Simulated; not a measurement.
Computed results, one entry a study.

```cif
data_insb
_symmetry_space_group_name_H-M 'P 1'
_symmetry_Int_Tables_number 1
_cell_length_a 4.6467
_cell_length_b 4.6467
_cell_length_c 18.7743
_cell_angle_alpha 90.000
_cell_angle_beta 90.000
_cell_angle_gamma 120.000
_cell_volume 351.06
loop_
_atom_site_label
_atom_site_type_symbol
_atom_site_fract_x
_atom_site_fract_y
_atom_site_fract_z
_atom_site_occupancy
Sb1 Sb 0.66667 0.33333 0.47938 1
In2 In 0.33333 0.66667 0.52062 1
_calc_subject 'Honeycomb InSb monolayer in a perpendicular field'
_calc_method 'plane-wave DFT, PBE-D3(BJ), built-in PAW (and 1 further level or step)'
_calc_program 'unnamed code'
_calc_settings_of_one_run 'cutoff 420 eV, 12×12×1 k-mesh, smearing width 0.02585 eV, 1 layers, stack honeycomb InSb monolayer'
_calc_cost '4 runs, 85 s in all on 2 threads of Arm Neoverse V1, shared host (the runs of this entry)'
_calc_notes 'The program’s warnings: xc potential rough in thin density. Semilocal functionals give gaps that are too small, and excitons are not included. Spin-orbit coupling is left out, which matters for the bands of elements this heavy.'
_calc_gap_without_field '0.759 eV'
_calc_ionisation_energy_upper_face '4.42 eV'
_calc_electron_affinity_upper_face '3.66 eV'
_calc_step_between_the_vacuum_levels '-0.702 eV'
_calc_equivalent_conductor_thickness_atoms_held '3.64 Å'
```

[Logs are printed without paths, hosts, clocks, repeated set-up lines and the standing remarks that a program may print on its own settings, such as how far it seeks lower states.]

[Hosts, paths, dates, database ids (printed as entryN), source tags and the programs' standing remarks are cut or masked in the printed files.]

[Maps of the electrostatic potential energy from the program leave out the sawtooth potential of an applied field or a dipole correction, so their vacuum need not be flat; planar profiles and work functions include it.]
